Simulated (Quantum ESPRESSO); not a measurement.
## Grüneisen parameters and expansion of CdSe (F-43m)

Which modes of CdSe drive its thermal expansion? The starting cell is a computed one from a database.

Method: DFT LDA, scalar-relativistic, plane waves, GBRV ultrasoft pseudopotentials, in Quantum ESPRESSO 7.5.

**1. The starting structure**

The structure is cubic, space group F-43m (No. 216). The conventional cell has a = 6.141 Å, b = 6.141 Å, c = 6.141 Å, α = 90.00°, β = 90.00°, γ = 90.00°. Nearest to Cd lie 4 Se at 2.66 Å. Nearest to Se lie 4 Cd at 2.66 Å. Farther neighbours and most contacts between anions are not listed.

As a file:

```cif
data_structure
_symmetry_space_group_name_H-M 'F-43m'
_symmetry_Int_Tables_number 216
_cell_length_a 6.1405
_cell_length_b 6.1405
_cell_length_c 6.1405
_cell_angle_alpha 90.000
_cell_angle_beta 90.000
_cell_angle_gamma 90.000
_cell_volume 231.54
loop_
_atom_site_label
_atom_site_type_symbol
_atom_site_symmetry_multiplicity
_atom_site_Wyckoff_symbol
_atom_site_fract_x
_atom_site_fract_y
_atom_site_fract_z
_atom_site_occupancy
Cd1 Cd 4 a 0.00000 0.00000 0.00000 1
Se1 Se 4 c 0.25000 0.25000 0.25000 1
```

**2. Probe on a coarse mesh**

Before spending time, one coarse run tells the gap and the pressure of the starting cell.

Input file probe.in:

```
&control
   calculation = 'scf'
   prefix = 'x'
   outdir = './tmp'
   pseudo_dir = './pseudo'
   tprnfor = .true.
   tstress = .true.
   verbosity = 'high'
/
&system
   ibrav = 0
   nat = 2
   ntyp = 2
   ecutwfc = 40.0
   ecutrho = 240.0
   occupations = 'smearing'
   smearing = 'gaussian'
   degauss = 0.01
/
&electrons
   conv_thr = 1.0d-07
   mixing_beta = 0.7
   electron_maxstep = 100
/
ATOMIC_SPECIES
 Cd    112.4140  Cd.upf
 Se     78.9710  Se.upf
CELL_PARAMETERS angstrom
     0.000000000    3.070271199    3.070271199
     3.070271199    0.000000000    3.070271199
     3.070271199    3.070271199    0.000000000
ATOMIC_POSITIONS crystal
 Cd     0.000000000   0.000000000   0.000000000
 Se     0.750000000   0.750000000   0.750000000
K_POINTS automatic
 6 6 6 0 0 0
```

Started as:

```
> OMP_NUM_THREADS=1 mpirun -n 8 pw.x -nk 8 -in probe.in > probe.out
```

Output:

```text
Program PWSCF v.7.5

     This program is part of the open-source Quantum ESPRESSO suite
     for quantum simulation of materials; please cite
         "P. Giannozzi et al., J. Phys.:Condens. Matter 21 395502 (2009);
         "P. Giannozzi et al., J. Phys.:Condens. Matter 29 465901 (2017);
         "P. Giannozzi et al., J. Chem. Phys. 152 154105 (2020);
     in publications or presentations arising from this work. More details at

     Message from routine setup:
     using ibrav=0 with symmetry is DISCOURAGED, use correct ibrav instead

     G-vector sticks info
     --------------------
     sticks:   dense  smooth     PW     G-vecs:    dense   smooth      PW
     Sum        1111     745    223                24357    13371    2229

     Using Slab Decomposition

     bravais-lattice index     =            0
     lattice parameter (alat)  =       8.2052  a.u.
     unit-cell volume          =     390.6221 (a.u.)^3
     number of atoms/cell      =            2
     number of atomic types    =            2
     number of electrons       =        18.00
     number of Kohn-Sham states=           13
     kinetic-energy cutoff     =      40.0000  Ry
     charge density cutoff     =     240.0000  Ry
     scf convergence threshold =      1.0E-07
     mixing beta               =       0.7000
     number of iterations used =            8  plain     mixing
     Exchange-correlation= SLA  PZ   NOGX NOGC
                           (   1   1   0   0   0   0   0)

     celldm(1)=   8.205227  celldm(2)=   0.000000  celldm(3)=   0.000000
     celldm(4)=   0.000000  celldm(5)=   0.000000  celldm(6)=   0.000000

     crystal axes: (cart. coord. in units of alat)
               a(1) = (   0.000000   0.707107   0.707107 )
               a(2) = (   0.707107   0.000000   0.707107 )
               a(3) = (   0.707107   0.707107   0.000000 )

     reciprocal axes: (cart. coord. in units 2 pi/alat)
               b(1) = ( -0.707107  0.707107  0.707107 )
               b(2) = (  0.707107 -0.707107  0.707107 )
               b(3) = (  0.707107  0.707107 -0.707107 )

     PseudoPot. # 1 for Cd read from file:
     ./pseudo/Cd.upf
     Pseudo is Ultrasoft + core correction, Zval = 12.0
     Using radial grid of  889 points,  6 beta functions with:
                l(1) =   0
                l(2) =   0
                l(3) =   1
                l(4) =   1
                l(5) =   2
                l(6) =   2
     Q(r) pseudized with  6 coefficients,  rinner =    1.000   1.000   1.000
                                                       1.000   1.000

     PseudoPot. # 2 for Se read from file:
     ./pseudo/Se.upf
     Pseudo is Ultrasoft + core correction, Zval =  6.0
     Using radial grid of  877 points,  6 beta functions with:
                l(1) =   0
                l(2) =   0
                l(3) =   1
                l(4) =   1
                l(5) =   2
                l(6) =   2
     Q(r) pseudized with  8 coefficients,  rinner =    1.300   1.300   1.300
                                                       1.300   1.300

     atomic species   valence    mass     pseudopotential
     Cd               12.00   112.41400     Cd( 1.00)
     Se                6.00    78.97100     Se( 1.00)

     24 Sym. Ops. (no inversion) found

                                    s                        frac. trans.

      isym =  1     identity

 cryst.   s( 1) = (     1          0          0      )
                  (     0          1          0      )
                  (     0          0          1      )

 cart.    s( 1) = (  1.0000000 -0.0000000  0.0000000 )
                  ( -0.0000000  1.0000000  0.0000000 )
                  ( -0.0000000  0.0000000  1.0000000 )

      isym =  2     180 deg rotation - cart. axis [0,0,1]

 cryst.   s( 2) = (     0          1         -1      )
                  (     1          0         -1      )
                  (     0          0         -1      )

 cart.    s( 2) = ( -1.0000000  0.0000000  0.0000000 )
                  (  0.0000000 -1.0000000  0.0000000 )
                  (  0.0000000 -0.0000000  1.0000000 )

      isym =  3     180 deg rotation - cart. axis [0,1,0]

 cryst.   s( 3) = (     0         -1          1      )
                  (     0         -1          0      )
                  (     1         -1          0      )

 cart.    s( 3) = ( -1.0000000 -0.0000000 -0.0000000 )
                  (  0.0000000  1.0000000 -0.0000000 )
                  (  0.0000000  0.0000000 -1.0000000 )

      isym =  4     180 deg rotation - cart. axis [1,0,0]

 cryst.   s( 4) = (    -1          0          0      )
                  (    -1          0          1      )
                  (    -1          1          0      )

 cart.    s( 4) = (  1.0000000  0.0000000 -0.0000000 )
                  ( -0.0000000 -1.0000000 -0.0000000 )
                  ( -0.0000000 -0.0000000 -1.0000000 )

      isym =  5     120 deg rotation - cart. axis [-1,-1,-1]

 cryst.   s( 5) = (     0          0          1      )
[...]
cart.    s( 5) = (  0.0000000  1.0000000 -0.0000000 )
[...]
isym =  6     120 deg rotation - cart. axis [-1,1,1]

 cryst.   s( 6) = (     1         -1          0      )
[...]
cart.    s( 6) = ( -0.0000000 -1.0000000 -0.0000000 )
[...]
isym =  7     120 deg rotation - cart. axis [1,1,-1]

 cryst.   s( 7) = (    -1          1          0      )
[...]
cart.    s( 7) = ( -0.0000000  1.0000000  0.0000000 )
[...]
isym =  8     120 deg rotation - cart. axis [1,-1,1]

 cryst.   s( 8) = (     0          0         -1      )
[...]
cart.    s( 8) = (  0.0000000 -1.0000000  0.0000000 )
[...]
isym =  9     120 deg rotation - cart. axis [1,1,1]

 cryst.   s( 9) = (     0          1          0      )
[...]
cart.    s( 9) = ( -0.0000000  0.0000000  1.0000000 )
[...]
isym = 10     120 deg rotation - cart. axis [-1,1,-1]

 cryst.   s(10) = (    -1          0          1      )
[...]
cart.    s(10) = (  0.0000000 -0.0000000  1.0000000 )
[...]
isym = 11     120 deg rotation - cart. axis [1,-1,-1]

 cryst.   s(11) = (     1          0         -1      )
[...]
cart.    s(11) = (  0.0000000  0.0000000 -1.0000000 )
[...]
isym = 12     120 deg rotation - cart. axis [-1,-1,1]

 cryst.   s(12) = (     0         -1          0      )
[...]
-7.7670  -3.1041  -3.1041  -3.0892  -2.8239  -2.7937   2.8720   4.1157
     4.1157   6.8604   9.3495  11.2474  11.2474

     occupation numbers
     1.0000   1.0000   1.0000   1.0000   1.0000   1.0000   1.0000   1.0000
     1.0000   0.0000   0.0000   0.0000   0.0000

          k = 0.3536 0.1179-0.1179 (  1663 PWs)   bands (ev):

    -7.6174  -3.0727  -3.0514  -2.9169  -2.7868  -2.7816   1.5999   3.6231
     3.7155   7.6385   9.3735  11.2223  11.7853

     occupation numbers
     1.0000   1.0000   1.0000   1.0000   1.0000   1.0000   1.0000   1.0000
     1.0000   0.0000   0.0000   0.0000   0.0000

          k =-0.2357-0.4714 0.4714 (  1669 PWs)   bands (ev):

    -7.4963  -3.0532  -3.0303  -2.8291  -2.7812  -2.5238   0.5533   3.1115
     3.6232   7.7605  10.0914  11.6208  11.6528

     occupation numbers
     1.0000   1.0000   1.0000   1.0000   1.0000   1.0000   1.0000   1.0000
     1.0000   0.0000   0.0000   0.0000   0.0000

          k =-0.1179-0.3536 0.3536 (  1664 PWs)   bands (ev):

    -7.5264  -3.0539  -3.0495  -2.8100  -2.8080  -2.6024   0.8065   2.9825
     3.9089   7.7745  10.3673  11.1895  11.4042

     occupation numbers
     1.0000   1.0000   1.0000   1.0000   1.0000   1.0000   1.0000   1.0000
     1.0000   0.0000   0.0000   0.0000   0.0000

          k = 0.0000-0.2357 0.2357 (  1664 PWs)   bands (ev):

[...]
occupation numbers
[...]
k = 0.4714 0.0000-0.0000 (  1668 PWs)   bands (ev):

[...]
occupation numbers
[...]
k =-0.1179-0.5893 0.5893 (  1674 PWs)   bands (ev):

[...]
occupation numbers
[...]
k =-0.0000-0.4714 0.4714 (  1668 PWs)   bands (ev):

[...]
occupation numbers
[...]
k =-0.7071 0.0000 0.0000 (  1660 PWs)   bands (ev):

    -7.4097  -2.9802  -2.9137  -2.9137  -2.7521  -2.4836   0.5966   2.8492
     2.8492   7.6386   8.2232  13.3625  14.4900

     occupation numbers
     1.0000   1.0000   1.0000   1.0000   1.0000   1.0000   1.0000   1.0000
     1.0000   0.0000   0.0000   0.0000   0.0000

          k =-0.2357-0.4714 0.7071 (  1669 PWs)   bands (ev):

    -7.4983  -3.0224  -3.0142  -2.8722  -2.7828  -2.5908   1.0073   2.6923
     3.4210   8.5535   9.3529  10.7643  12.8600

     occupation numbers
     1.0000   1.0000   1.0000   1.0000   1.0000   1.0000   1.0000   1.0000
     1.0000   0.0000   0.0000   0.0000   0.0000

          k =-0.1179-0.3536 0.5893 (  1670 PWs)   bands (ev):

    -7.4390  -3.0162  -2.9894  -2.8381  -2.7972  -2.4153   0.6509   2.3755
     3.1388   8.8129   9.8194  10.9777  12.9055

     occupation numbers
     1.0000   1.0000   1.0000   1.0000   1.0000   1.0000   1.0000   1.0000
     1.0000   0.0000   0.0000   0.0000   0.0000

          k =-0.7071 0.2357 0.0000 (  1668 PWs)   bands (ev):

    -7.4102  -2.9834  -2.9657  -2.8675  -2.7815  -2.3926   0.6629   2.5662
     2.5752   8.8569   9.0480  11.9608  12.4569

     occupation numbers
     1.0000   1.0000   1.0000   1.0000   1.0000   1.0000   1.0000   1.0000
     1.0000   0.0000   0.0000   0.0000   0.0000

     the Fermi energy is     4.8132 ev

!    total energy              =    -157.78356480 Ry
     estimated scf accuracy    <       0.00000001 Ry
     smearing contrib. (-TS)   =      -0.00003977 Ry
     internal energy E=F+TS    =    -157.78352503 Ry

     The total energy is F=E-TS. E is the sum of the following terms:
     one-electron contribution =     -42.59620008 Ry
     hartree contribution      =      34.12181632 Ry
     xc contribution           =     -68.23722272 Ry
     ewald contribution        =     -81.07191855 Ry

     convergence has been achieved in   7 iterations

     negative rho (up, down):  2.109E-02 0.000E+00

     Forces acting on atoms (cartesian axes, Ry/au):

     atom    1 type  1   force =    -0.00000000   -0.00000000   -0.00000000
     atom    2 type  2   force =     0.00000000    0.00000000   -0.00000000
     The non-local contrib.  to forces
     atom    1 type  1   force =    -0.00000000    0.00000000   -0.00000000
     atom    2 type  2   force =    -0.00000000   -0.00000000   -0.00000000
     The ionic contribution  to forces
     atom    1 type  1   force =     0.00000000    0.00000000    0.00000000
     atom    2 type  2   force =    -0.00000000    0.00000000    0.00000000
     The local contribution  to forces
     atom    1 type  1   force =     0.00000000   -0.00000000    0.00000000
     atom    2 type  2   force =    -0.00000000   -0.00000000   -0.00000000
     The core correction contribution to forces
     atom    1 type  1   force =     0.00000000   -0.00000000    0.00000000
     atom    2 type  2   force =     0.00000000   -0.00000000   -0.00000000
     The Hubbard contrib.    to forces
     atom    1 type  1   force =     0.00000000    0.00000000    0.00000000
     atom    2 type  2   force =     0.00000000    0.00000000    0.00000000
     The SCF correction term to forces
     atom    1 type  1   force =    -0.00000000    0.00000000    0.00000000
     atom    2 type  2   force =    -0.00000000   -0.00000000   -0.00000000

     Total force =     0.000000     Total SCF correction =     0.000000

     Computing stress (Cartesian axis) and pressure

     negative rho (up, down):  2.109E-02 0.000E+00
          total   stress  (Ry/bohr**3)                   (kbar)     P=      -32.56
  -0.00022136   0.00000000   0.00000000          -32.56        0.00        0.00
   0.00000000  -0.00022136   0.00000000            0.00      -32.56        0.00
   0.00000000  -0.00000000  -0.00022136            0.00       -0.00      -32.56

     kinetic stress (kbar)   8561.79      0.00     -0.00
                                0.00   8561.79      0.00
                               -0.00      0.00   8561.79

     local   stress (kbar)   -281.51     -0.00     -0.00
                               -0.00   -281.51     -0.00
                               -0.00     -0.00   -281.51

     nonloc. stress (kbar)   1017.94      0.00     -0.00
                                0.00   1017.94     -0.00
                               -0.00     -0.00   1017.94

     hartree stress (kbar)   4283.33      0.00      0.00
                                0.00   4283.33      0.00
                                0.00      0.00   4283.33

     exc-cor stress (kbar)  15253.77      0.00      0.00
                                0.00  15253.77      0.00
                                0.00      0.00  15253.77

     corecor stress (kbar) -18690.88     -0.00     -0.00
                               -0.00 -18690.88      0.00
                               -0.00      0.00 -18690.88

     ewald   stress (kbar) -10177.01      0.00     -0.00
                                0.00 -10177.01      0.00
                               -0.00      0.00 -10177.01

     hubbard stress (kbar)      0.00      0.00      0.00
                                0.00      0.00      0.00
                                0.00      0.00      0.00

     DFT-D   stress (kbar)      0.00      0.00      0.00
[...]
XDM     stress (kbar)      0.00      0.00      0.00
[...]
dft-nl  stress (kbar)      0.00      0.00      0.00
                                0.00      0.00      0.00
                                0.00      0.00      0.00

     TS-vdW  stress (kbar)      0.00      0.00      0.00
                                0.00      0.00      0.00
                                0.00      0.00      0.00

     MDB     stress (kbar)      0.00      0.00      0.00
                                0.00      0.00      0.00
                                0.00      0.00      0.00

     3D-RISM stress (kbar)      0.00      0.00      0.00
                                0.00      0.00      0.00
                                0.00      0.00      0.00

     Writing all to output data dir ./tmp/x.save/ :
     XML data file, charge density, pseudopotentials, collected wavefunctions

   JOB DONE.
```

Run time: 3.2 s. Hardware: 8 MPI ranks of Intel Xeon at 2.70GHz, shared host.

Numbers from this step:

```yaml
volume_per_atom: 28.94 Å³
pressure: -3.256 GPa
gap_on_the_k_mesh: 0.2423 eV
```

The start is under -3.3 GPa at this level and looks like an insulator or semiconductor on this mesh.

[end of part 1 of 7]

[Logs are printed without paths, hosts, clocks, repeated set-up lines and the standing remarks that a program may print on its own settings, such as how far it seeks lower states.]

[Hosts, paths, dates, database ids (printed as entryN), source tags and the programs' standing remarks are cut or masked in the printed files.]

[A step with changed settings may run another functional than the one named; its input shows which.]

[Of the runs on displaced cells, only some may be shown.]
